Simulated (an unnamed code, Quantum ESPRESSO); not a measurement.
## GaSb (111), zinc blende: a film clamped to its substrate

A thin film takes the in-plane lattice of its substrate and is free along the normal. How do the free axis and the stress follow the misfit? The strained cell has c along the film normal; unstrained it is a = 4.3175 Å, b = 4.3175 Å, c = 10.5756 Å, α = 90.00°, β = 90.00°, γ = 120.00°, with 6 atoms.

Calculated with Quantum ESPRESSO 7.5, PBEsol, GBRV 1.5 ultrasoft potentials, cutoff 680 eV, Fermi–Dirac smearing 0.02 eV, k-mesh 8×8×3, no spin polarisation, no spin-orbit coupling.

Relaxed positions at 0 %:

```csv
atom,x,y,z
Sb,0.0000,0.0000,0.7500
Sb,0.3333,0.6667,0.0833
Sb,0.6667,0.3333,0.4167
Ga,0.0000,0.0000,0.0000
Ga,0.3333,0.6667,0.3333
Ga,0.6667,0.3333,0.6667
```

| ε∥ (%) | a (Å) | c (Å) | ε⊥ (%) | σ (GPa, tension positive) |
| --- | --- | --- | --- | --- |
| −3 | 4.1880 | 10.7305 | 1.464 | −4.03 |
| −2 | 4.2311 | 10.6751 | 0.940 | −2.59 |
| −1 | 4.2743 | 10.6202 | 0.421 | −1.25 |
| 0 | 4.3175 | 10.5741 | −0.015 | −0.02 |
| 1 | 4.3607 | 10.5189 | −0.536 | 1.07 |
| 3 | 4.4470 | 10.4161 | −1.509 | 3.04 |

**Question.** A film of this kind shows the reflection with d = c/9 at 2θ = 82.926° (Cu Kα1, λ = 1.5406 Å). What are its in-plane strain and stress?

Least squares with y = y0 + y1 ε + y2 ε² (ε in %) gives ε⊥ = −0.045 + (−0.4929) ε + (0.0021) ε² and σ = −0.03 + (1.176) ε + (−0.052) ε² GPa. The linear terms put the ratio of free to applied strain at −0.493 and the biaxial modulus at 118 GPa.

Bragg's law gives c = 9λ/(2 sin θ) = 10.4702 Å, so ε⊥ = −0.997 %. Solving the quadratic for the root near zero gives ε∥ = 1.95 % and σ = 2.06 GPa. The run was made at +2 % and its stress is 2.12 GPa.

The negative ε² term means that the crystal stiffens in compression and softens in tension.

The same fit over all rows at other levels or in other programs gives the strain ratio = −0.484 with PBEsol (Quantum ESPRESSO, PseudoDojo) and −0.484 with PBEsol (unnamed code).

Wall times in the study that this comes from, which may hold more runs than are used here (PBEsol, GaSb), on shared hosts:

| program | run | atoms | k-mesh | cutoff | hardware | runs | wall time |
| --- | --- | --- | --- | --- | --- | --- | --- |
| unnamed code | cell relaxation | 2 | 8×8×8 | 600 eV | 8 threads of Arm Neoverse V1 | 1 | 3.9 s |
| unnamed code | cell relaxation | 6 | 7×7×3 | 600 eV | 8 threads of Arm Neoverse V1 | 2 | 11 to 19 s each |
| unnamed code | cell relaxation and bands | 6 | 7×7×3 | 600 eV | 8 threads of Arm Neoverse V1 | 5 | 23 to 32 s each |

[Logs are printed without paths, hosts, clocks, repeated set-up lines and the standing remarks that a program may print on its own settings, such as how far it seeks lower states.]
